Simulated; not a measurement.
# Ta wire along [111], 4 atoms a period: bands by functional and under strain, part 2 of 4

What gap, if any, does the Ta wire along [111], 4 atoms a period have, and how does it change with the functional and under strain?

DFT PBE, plane waves, PAW; relaxation of a wire's period (the session's first sound run).

So far. Step 2 (Relaxation of atoms and period): The cell's length comes to 3.162 Å with spin left out. 2 contacts a cell pass between under 1.1 and over 1.27 times the sum of covalent radii, so the wire has rearranged from the shape that names it.

**3. The wire at its relaxed period**

This step: DFT PBE, plane waves, PAW; channels and complex bands of a perfect wire.

At the relaxed period the Bloch states of the perfect wire are found at each energy: those that move forward count the open channels, and those that decay describe how a disturbance dies away inside the wire itself. An energy step of 0.035 eV is under the 0.039 eV that the program asks for its thermal average at 300 K.

input.yaml reads:

```yaml
crystal:
  lattice:
    - [9.148, 0.0, 0.0]
    - [0.0, 10.866, 0.0]
    - [0.0, 0.0, 3.1615856661]
  atoms:
    - { symbol: Ta, position: [0.335758923, 0.501822649, 0.833367679] }
    - { symbol: Ta, position: [0.502170894, 0.638029215, 0.333302162] }
    - { symbol: Ta, position: [0.497784781, 0.361970785, 0.333364504] }
    - { symbol: Ta, position: [0.664196752, 0.498177351, 0.833298988] }
kpoints:
  mp_grid: { grid: [1, 1, 26] }
  band_path: { path: ["Γ", Z], npoints: 50 }
scf:
  occupations: { method: fermi_dirac, width: 0.05 }
hamiltonian:
  xc: pbe
output:
  transmission:
    e_range: [-2, 2]
    de: 0.035
    kmesh: [1, 1]
    reduced_basis: true
    leads: [[0, 0]]
  dos: { e_range: [-5, 4] }
  write_potential: true
  write_density: true
  volumetric_format: npy
  elf: true
```

Run with:

```console
> dft run input.yaml --threads 8 --pin off --max-ram 16384MiB --backend cpu --events-out ev --progress --plain --runs-dir out
```

Numbers of over 12 decimals in the logs are rounded to 6 here.

What it wrote:

```text
[...]
Crystal: 4 atoms, lattice volume = 314.268 Å³
Basis set: ecut = 420 eV, 6133 PW (Γ)
Bands: 32, of which v1, the nominal top of the filled ones, is band 26 counted from 1 (25 counted from 0)
Symmetry: 2 space group operations
[...]
k-points: 14 of 26
[...]
SCF iter   1: F=—  HF=-39721.210021 eV  |F-HF|=—  |Δ(HF+E_count)|=         —  Δρ=4.51e-3  dr2=1.64e-1  ethr=1.77e-3  ⟨swp⟩=7.9  Hψ=2135  notcnv=0
[...]
SCF iter   9: F=-39721.210514 eV  HF=-39721.210514 eV  |F-HF|=5.64e-9  |Δ(HF+E_count)|=   3.64e-8  Δρ=1.49e-6  dr2=1.07e-8  ethr=1.92e-10  ⟨swp⟩=3.1  Hψ=1007  notcnv=0
SCF 1 converged in 9 iterations: F = -39721.210514 eV  dr2 = 1.07e-8
[...]
NSCF: frozen V_eff on 51 k-points
transmission: 4 of 24 steps passed
transmission: 8 of 24 steps passed
[...]
transmission: 24 of 24 steps passed
WARN: The output density's exchange-correlation potential varies sharply where the density is thin. Do not read a vacuum level from v_tot or v_xc, or from such a field of the output density. On a cell that repeats whose density bears no net charge and no dipole along the vacuum's axis use v_es (v_loc + v_h of the components); under efield.dipole_correction with no amplitude use v_es + v_field, which holds any externa [...]
SCF converged after 9 iterations
Free energy (F): -39721.210514 eV
[...]
Internal energy: -39721.171350 eV  (E = F + TS)
E sigma→0 (E₀):  -39721.190932 eV
Entropy (-TS):   -0.039164 eV (-9.791 meV/atom)
Fermi energy:    1.877107 eV
[...]
--- Band table (eV; the first three rows and the last of 14) ---
  k-point 0: bands = [... 22 lower, 0.8117, 0.8872, 1.4357, 1.6067, 1.6802, 2.4956, 2.7146, 2.7217, ... 2 higher]
  k-point 1: bands = [... 22 lower, 0.7755, 0.8455, 1.5611, 1.5666, 1.6954, 2.5165, 2.6951, 2.7627, ... 2 higher]
  k-point 2: bands = [... 22 lower, 0.6767, 0.7339, 1.4381, 1.7385, 1.8342, 2.5776, 2.6868, 2.8938, ... 2 higher]
  k-point 13: bands = [... 22 lower, 0.4960, 0.4969, 1.2856, 1.2991, 2.6045, 2.6651, 3.5236, 3.5334, ... 2 higher]
--- Transmission ---
  basis      : 879 plane waves across, 4 finite elements along
  points     : 1, standing for a mesh of 1 x 1
  filling    : by the input's occupations and mesh, since the crystals that have channels conduct as metals do. If one of these is a semiconductor, that mesh has misplaced its level
  energies   : 115 from -2.000000 to 1.990000 eV about the Fermi level, 0.035000 eV apart; the leads are filled to 0.000000 eV, and channels, transmission and decay are at -0.005000 eV
  crystal 0  : Ta4, at the sites [0, 0], period 3.1616 Å: whole cells are its period
    offset         : up to 0.0000 Å between an atom of the period and one for which it stands
    filled         : 17.6 meV under the level at which it is neutral
    channels       : 3.000000e0 a spin
    conductance    : 2.4652e14 S/m² at 300 K; may be off by some 0.0 % by where its bands' edges are placed, 4.0 % from the distance to neutral
```

Run time: 38 s. Hardware: 8 threads of Intel Xeon 6975P-C (Granite Rapids), shared host; peak memory 2.2 GiB.

The column dr2 measures how far the density is from self-consistency, as an energy; F and HF (Harris–Foulkes) agree once it is small.

This step gave:

| Property | Result |
| --- | --- |
| energy at zero smearing | -39721.1909 eV |
| channels at the energy nearest the Fermi level, one spin | 3 |
| conductance of the lead as this run defines it | 3.163 G₀ |
| band gap | 0 eV |

Open channels of the lead, one spin against energy, zero at the Fermi level:

| energy (eV) | open channels of the lead, one spin |
| --- | --- |
| -2.00 | 3 |
| -1.90 | 3 |
| -1.79 | 7 |
| -1.69 | 7 |
| -1.58 | 7 |
| -1.48 | 7 |
| -1.37 | 7 |
| -1.23 | 7 |
| -1.12 | 6 |
| -1.02 | 5 |
| -0.92 | 4 |
| -0.81 | 4 |
| -0.70 | 4 |
| -0.60 | 4 |
| -0.49 | 4 |
| -0.39 | 5 |
| -0.28 | 3 |
| -0.18 | 3 |
| -0.07 | 3 |
| -0.01 | 3 |
| 0.07 | 5 |
| 0.17 | 5 |
| 0.28 | 5 |
| 0.38 | 5 |
| 0.48 | 5 |
| 0.59 | 5 |
| 0.69 | 6 |
| 0.80 | 4 |
| 0.91 | 7 |
| 1.01 | 7 |
| 1.11 | 7 |
| 1.22 | 6 |
| 1.36 | 6 |
| 1.47 | 6 |
| 1.57 | 6 |
| 1.68 | 6 |
| 1.78 | 6 |
| 1.89 | 6 |
| 1.99 | 10 |

The slowest values at each energy, most degenerate partners merged, listed up to 1.5 1/Å. Im kz of the slowest decaying states against energy, zero at the Fermi level:

| energy (eV) | decay 1 (Å⁻¹) | decay 2 (Å⁻¹) | decay 3 (Å⁻¹) | decay 4 (Å⁻¹) |
| --- | --- | --- | --- | --- |
| -2.0000 | 0.0940 | 0.0985 | 0.317 | 0.319 |
| -1.7550 | 0.238 | 0.243 | 0.246 | 0.528 |
| -1.5100 | 0.0466 | 0.0733 | 0.529 | 0.663 |
| -1.2650 | 0.165 | 0.171 | 0.524 | 0.602 |
| -0.9850 | 0.0260 | 0.0679 | 0.109 | 0.188 |
| -0.7400 | 0.0806 | 0.167 | 0.187 | 0.193 |
| -0.4950 | 0.0432 | 0.172 | 0.180 | 0.213 |
| -0.2500 | 0.0502 | 0.0872 | 0.140 | 0.142 |
| -0.0050 | 0.0684 | 0.0987 | 0.143 | 0.168 |
| 0.2400 | 0.0949 | 0.177 | 0.216 | 0.219 |
| 0.4850 | 0.114 | 0.184 | 0.190 | 0.201 |
| 0.7650 | 0.0503 | 0.0734 | 0.0906 | 0.161 |
| 1.0100 | 0.118 | 0.129 | 0.185 | 0.188 |
| 1.2550 | 0.162 | 0.166 | 0.189 | 0.189 |
| 1.5000 | 0.163 | 0.187 | 0.189 | 0.197 |
| 1.7450 | 0.119 | 0.153 | 0.198 | 0.201 |

Electronic bands along the path, in eV, zero at the Fermi level:

| point | band 23 | band 24 | band 25 | band 26 | band 27 | band 28 | band 29 | band 30 |
| --- | --- | --- | --- | --- | --- | --- | --- | --- |
| Γ | -1.07 | -0.99 | -0.44 | -0.27 | -0.20 | 0.62 | 0.84 | 0.84 |
| halfway | -1.82 | -1.82 | -1.24 | 0.01 | 0.29 | 0.39 | 0.87 | 1.02 |
| Z | -1.38 | -1.38 | -0.59 | -0.58 | 0.73 | 0.79 | 1.65 | 1.66 |

Electrostatic potential energy in the ca plane at fractional y = 0.498, with atoms of Ta within 0.2 Å of it. With pseudopotentials it is smooth inside the atoms' cores, unlike the true potential.

Ten even steps from '0' (-73 eV) to '9' (5 eV), each cell a mean:
```
9999999999999999
9999999999999999
9999999999999999
9999999999999999
9999999999988888
7889999998876666
5678999987643223
3578999986420000
3578999986520001
6789999998754445
8999999999888778
9999999999999999
9999999999998889
7889999998876666
4678999987542113
2578999986410000
3578999986531001
6789999988765445
8899999999887778
9999999999999999
9999999999999999
9999999999999999
9999999999999999
9999999999999999
```
Columns run along c (3.2 Å; values clipped at the 3rd and 97th percentile), rows up along a (9.1 Å). Atoms in or near the plane, at fractional coordinates: Ta at (0.83, 0.34), Ta at (0.83, 0.66).

ELF in the ca plane at fractional y = 0.498, with atoms of Ta within 0.2 Å of it. It is the smooth field of the valence electrons, not physical close to the nuclei.

Values, 24 rows by 16 columns, each cell a mean:
```
0.04 0.05 0.05 0.06 0.06 0.06 0.06 0.06 0.06 0.05 0.05 0.04 0.04 0.04 0.04 0.04
0.07 0.08 0.10 0.12 0.13 0.14 0.13 0.13 0.11 0.09 0.08 0.07 0.06 0.06 0.06 0.06
0.08 0.11 0.14 0.18 0.21 0.23 0.23 0.20 0.17 0.13 0.10 0.08 0.06 0.06 0.06 0.07
0.07 0.10 0.15 0.21 0.27 0.30 0.29 0.25 0.19 0.13 0.09 0.07 0.05 0.05 0.05 0.06
0.09 0.10 0.13 0.19 0.27 0.33 0.31 0.24 0.17 0.11 0.09 0.09 0.09 0.10 0.10 0.09
0.32 0.19 0.13 0.15 0.24 0.31 0.30 0.21 0.14 0.14 0.23 0.36 0.46 0.49 0.49 0.43
0.68 0.48 0.21 0.14 0.21 0.31 0.28 0.18 0.14 0.29 0.57 0.71 0.69 0.62 0.64 0.70
0.72 0.62 0.30 0.15 0.24 0.37 0.33 0.19 0.16 0.41 0.68 0.68 0.41 0.15 0.21 0.52
0.69 0.53 0.26 0.21 0.36 0.49 0.46 0.30 0.19 0.34 0.61 0.68 0.52 0.34 0.39 0.59
0.44 0.29 0.25 0.36 0.49 0.56 0.55 0.45 0.31 0.25 0.34 0.49 0.58 0.60 0.59 0.56
0.26 0.33 0.42 0.48 0.49 0.48 0.49 0.49 0.47 0.40 0.30 0.24 0.22 0.22 0.22 0.22
0.48 0.53 0.53 0.48 0.41 0.37 0.38 0.43 0.50 0.53 0.52 0.46 0.39 0.34 0.35 0.41
0.37 0.45 0.50 0.49 0.45 0.42 0.42 0.46 0.49 0.49 0.43 0.34 0.27 0.23 0.24 0.29
0.28 0.25 0.32 0.44 0.51 0.54 0.54 0.49 0.40 0.29 0.25 0.30 0.37 0.40 0.40 0.35
0.62 0.42 0.24 0.27 0.43 0.54 0.52 0.38 0.23 0.28 0.49 0.65 0.64 0.58 0.60 0.66
0.71 0.60 0.30 0.17 0.29 0.42 0.39 0.23 0.18 0.40 0.66 0.67 0.39 0.13 0.19 0.50
0.73 0.58 0.27 0.14 0.21 0.33 0.30 0.18 0.15 0.37 0.66 0.72 0.58 0.40 0.45 0.64
0.52 0.32 0.16 0.14 0.22 0.31 0.29 0.19 0.13 0.19 0.39 0.57 0.65 0.66 0.66 0.63
0.15 0.11 0.12 0.17 0.26 0.33 0.31 0.23 0.15 0.12 0.12 0.17 0.22 0.24 0.24 0.20
0.07 0.10 0.14 0.21 0.28 0.32 0.31 0.25 0.18 0.12 0.09 0.07 0.06 0.05 0.05 0.06
0.08 0.11 0.15 0.20 0.24 0.27 0.26 0.23 0.18 0.14 0.10 0.07 0.06 0.05 0.05 0.06
0.08 0.10 0.12 0.15 0.17 0.18 0.18 0.16 0.14 0.11 0.09 0.07 0.06 0.06 0.06 0.07
0.06 0.06 0.07 0.08 0.09 0.09 0.09 0.09 0.08 0.07 0.06 0.05 0.05 0.05 0.05 0.05
0.04 0.04 0.04 0.05 0.05 0.05 0.05 0.05 0.04 0.04 0.04 0.04 0.03 0.03 0.03 0.03
```
Columns run along c (3.2 Å), rows up along a (9.1 Å). Atoms in or near the plane, at fractional coordinates: Ta at (0.83, 0.34), Ta at (0.83, 0.66).

Valence density in the ca plane at fractional y = 0.498, with atoms of Ta within 0.2 Å of it. It is the smooth field of the valence electrons, not physical close to the nuclei.

Ten even steps from '0' (0.0 e/Å³) to '9' (4.5 e/Å³), each cell a mean:
```
0000000000000000
0000000000000000
0000000000000000
0000000000000000
0000000000000000
1000000000012222
5200000001357887
8410000002599889
7310000012589999
3110000001235654
1000000000011111
0000000000000000
0000000000000000
1100000000112332
5210000001368887
8410000012599889
7310000001489999
2100000000134554
0000000000000000
0000000000000000
0000000000000000
0000000000000000
0000000000000000
0000000000000000
```
Columns run along c (3.2 Å), rows up along a (9.1 Å). Atoms in or near the plane, at fractional coordinates: Ta at (0.83, 0.34), Ta at (0.83, 0.66).

By hand: the program gives 2.4652 × 10^14 S/m² over the cell's cross-section of 99.40 Å² = 9.940 × 10^-19 m², so one cell conducts 2.450 × 10^-4 S. Divided by G0 = 2e²/h = 7.748 × 10^-5 S this is 3.16 G0, a resistance of 4.08 kΩ.

At the computed energy nearest the Fermi level there are 3 channels a spin, and the thermal average gives 3.16 G₀.

**4. Another level of theory, level LDA, cutoff 420 eV**

This step: DFT LDA, plane waves, PAW; bands of a perfect wire at the PBE geometry.

The atoms stay at the PBE geometry and the functional changes. At fixed atoms LDA and the gradient-corrected functionals usually give like bands; this run checks that. Against the first PBE run of this kind, the mesh along the wire has 19 points against 26.

input.yaml, the sections that differ from step 3:

```yaml
kpoints:
  mp_grid: { grid: [1, 1, 19] }
  band_path: { path: ["Γ", Z], npoints: 50 }
hamiltonian:
  xc: lda
# crystal, scf: as in step 3
# output: removed
```

What it wrote:

```text
[...]
Crystal: 4 atoms, lattice volume = 314.268 Å³
Basis set: ecut = 420 eV, 6133 PW (Γ)
Bands: 32, of which v1, the nominal top of the filled ones, is band 26 counted from 1 (25 counted from 0)
Symmetry: 2 space group operations
[...]
k-points: 10 of 19
[...]
SCF iter   1: F=—  HF=-38721.653134 eV  |F-HF|=—  |Δ(HF+E_count)|=         —  Δρ=5.69e-3  dr2=2.53e-1  ethr=1.77e-3  ⟨swp⟩=8.5  Hψ=1567  notcnv=0
[...]
SCF iter   8: F=-38721.614597 eV  HF=-38721.614597 eV  |F-HF|=3.41e-9  |Δ(HF+E_count)|=   2.49e-8  Δρ=1.82e-6  dr2=1.59e-8  ethr=1.92e-10  ⟨swp⟩=7.3  Hψ=1000  notcnv=0
SCF 1 converged in 8 iterations: F = -38721.614597 eV  dr2 = 1.59e-8
[...]
SCF converged after 8 iterations
Free energy (F): -38721.614597 eV
[...]
Internal energy: -38721.576793 eV  (E = F + TS)
E sigma→0 (E₀):  -38721.595695 eV
Entropy (-TS):   -0.037805 eV (-9.451 meV/atom)
Fermi energy:    1.601520 eV
[...]
--- Band table (eV; the first three rows and the last of 10) ---
  k-point 0: bands = [... 22 lower, 0.5543, 0.6333, 1.1291, 1.3158, 1.4055, 2.2239, 2.4031, 2.4114, ... 2 higher]
  k-point 1: bands = [... 22 lower, 0.4861, 0.5548, 1.2344, 1.3516, 1.4329, 2.2634, 2.3752, 2.5010, ... 2 higher]
  k-point 2: bands = [... 22 lower, 0.3140, 0.3624, 1.0298, 1.5096, 1.7497, 2.3617, 2.3759, 2.6436, ... 2 higher]
  k-point 9: bands = [... 22 lower, 0.1665, 0.3297, 0.8579, 1.1836, 2.3407, 2.3995, 3.0850, 3.3274, ... 2 higher]
```

The job ended after 1.5 s (8 threads; peak memory 0.85 GiB; 9.5 s of CPU time).

Numbers from this step:

```
energy at zero smearing : -38721.5957 eV
```

Electronic bands along the path, in eV, zero at the Fermi level:

| point | band 23 | band 24 | band 25 | band 26 | band 27 | band 28 | band 29 | band 30 |
| --- | --- | --- | --- | --- | --- | --- | --- | --- |
| Γ | -1.05 | -0.97 | -0.47 | -0.29 | -0.20 | 0.62 | 0.80 | 0.81 |
| halfway | -1.81 | -1.81 | -1.24 | 0.01 | 0.28 | 0.37 | 0.92 | 1.01 |
| Z | -1.36 | -1.36 | -0.56 | -0.55 | 0.78 | 0.84 | 1.60 | 1.61 |

Bands cross the Fermi level, as under PBE at the relaxed period.

**5. Levels at the same atoms, level PBEsol, cutoff 420 eV**

This step: DFT PBEsol, plane waves, PAW; bands of a perfect wire at the PBE geometry.

The atoms stay at the PBE geometry and the functional changes. At fixed atoms LDA and the gradient-corrected functionals usually give like bands; this run checks that. Against the first PBE run of this kind, the mesh along the wire has 19 points against 26.

input.yaml, as its differences from that of step 4:

```diff
@@ -16,2 +16,2 @@
 hamiltonian:
-  xc: lda
+  xc: pbesol
```

What it wrote:

```text
[...]
Crystal: 4 atoms, lattice volume = 314.268 Å³
Basis set: ecut = 420 eV, 6133 PW (Γ)
Bands: 32, of which v1, the nominal top of the filled ones, is band 26 counted from 1 (25 counted from 0)
Symmetry: 2 space group operations
[...]
k-points: 10 of 19
[...]
--- Band table (eV; the first three rows and the last of 10) ---
  k-point 0: bands = [... 22 lower, 0.7259, 0.7998, 1.3467, 1.5169, 1.5943, 2.4341, 2.6206, 2.6294, ... 2 higher]
  k-point 1: bands = [... 22 lower, 0.6589, 0.7233, 1.4341, 1.5672, 1.6228, 2.4736, 2.6060, 2.7092, ... 2 higher]
  k-point 2: bands = [... 22 lower, 0.4892, 0.5348, 1.2263, 1.7014, 1.9655, 2.5865, 2.5910, 2.8662, ... 2 higher]
  k-point 9: bands = [... 22 lower, 0.3430, 0.5046, 1.0150, 1.3430, 2.4853, 2.5459, 3.3101, 3.5562, ... 2 higher]
[key lines of the parts left out:]
SCF converged after 8 iterations
Free energy (F): -39217.442396 eV
Fermi energy:    1.792729 eV
```

Wall time 1.5 s (8 threads); peak memory 0.86 GiB; 9.8 s of CPU time.

Electronic bands along the path, in eV, zero at the Fermi level:

| point | band 23 | band 24 | band 25 | band 26 | band 27 | band 28 | band 29 | band 30 |
| --- | --- | --- | --- | --- | --- | --- | --- | --- |
| Γ | -1.07 | -0.99 | -0.45 | -0.28 | -0.20 | 0.64 | 0.83 | 0.84 |
| halfway | -1.82 | -1.82 | -1.24 | 0.01 | 0.29 | 0.38 | 0.88 | 1.02 |
| Z | -1.38 | -1.38 | -0.59 | -0.58 | 0.73 | 0.79 | 1.63 | 1.64 |

Bands cross the Fermi level, as under PBE at the relaxed period.

**6. Another level of theory, level r2SCAN, cutoff 500 eV**

This step: DFT r2SCAN, plane waves, PAW; bands of a perfect wire at the PBE geometry.

The atoms stay at the PBE geometry and the functional changes. r2SCAN also reads the kinetic-energy density; it often gives larger moments and wider gaps than PBE, at a higher cost. Against the first PBE run of this kind, the cutoff is 500 eV against 420 and the mesh along the wire has 19 points against 26.

input.yaml, as its differences from that of step 5:

```diff
@@ -16,2 +16,2 @@
 hamiltonian:
-  xc: pbesol
+  xc: r2scan
```

What it wrote:

```text
[...]
Crystal: 4 atoms, lattice volume = 314.268 Å³
Basis set: ecut = 500 eV, 7969 PW (Γ), exchange–correlation on 288×320×96 points (64 copies of the dense FFT grid, shifted against one another)
Bands: 32, of which v1, the nominal top of the filled ones, is band 26 counted from 1 (25 counted from 0)
Symmetry: 2 space group operations
[...]
k-points: 10 of 19
[...]
--- Band table (eV; the first three rows and the last of 10) ---
  k-point 0: bands = [... 22 lower, 0.7166, 0.7888, 1.5056, 1.5415, 1.6263, 2.5386, 2.7376, 2.7450, ... 2 higher]
  k-point 1: bands = [... 22 lower, 0.6481, 0.7109, 1.4525, 1.6557, 1.7228, 2.5794, 2.7846, 2.8316, ... 2 higher]
  k-point 2: bands = [... 22 lower, 0.4743, 0.5178, 1.2295, 1.7450, 2.1208, 2.6974, 2.7948, 3.0678, ... 2 higher]
  k-point 9: bands = [... 22 lower, 0.2614, 0.4262, 1.0221, 1.3692, 2.4978, 2.5788, 3.5698, 3.8359, ... 2 higher]
[key lines of the parts left out:]
SCF converged after 9 iterations
Free energy (F): -39768.892285 eV
Fermi energy:    1.856795 eV
```

Run time: 3.3 s. Hardware: 8 threads; peak memory 1.5 GiB.

Electronic bands along the path, in eV, zero at the Fermi level:

| point | band 23 | band 24 | band 25 | band 26 | band 27 | band 28 | band 29 | band 30 |
| --- | --- | --- | --- | --- | --- | --- | --- | --- |
| Γ | -1.14 | -1.07 | -0.35 | -0.32 | -0.23 | 0.68 | 0.88 | 0.89 |
| halfway | -1.92 | -1.90 | -1.36 | -0.03 | 0.36 | 0.47 | 0.81 | 1.10 |
| Z | -1.52 | -1.52 | -0.64 | -0.63 | 0.68 | 0.76 | 1.84 | 1.85 |

Bands cross the Fermi level, as under PBE at the relaxed period.

[end of part 2 of 4]

[Logs are printed without paths, hosts, clocks, repeated set-up lines and the standing remarks that a program may print on its own settings, such as how far it seeks lower states.]

[Hosts, paths, dates, database ids (printed as entryN), source tags and the programs' standing remarks are cut or masked in the printed files.]
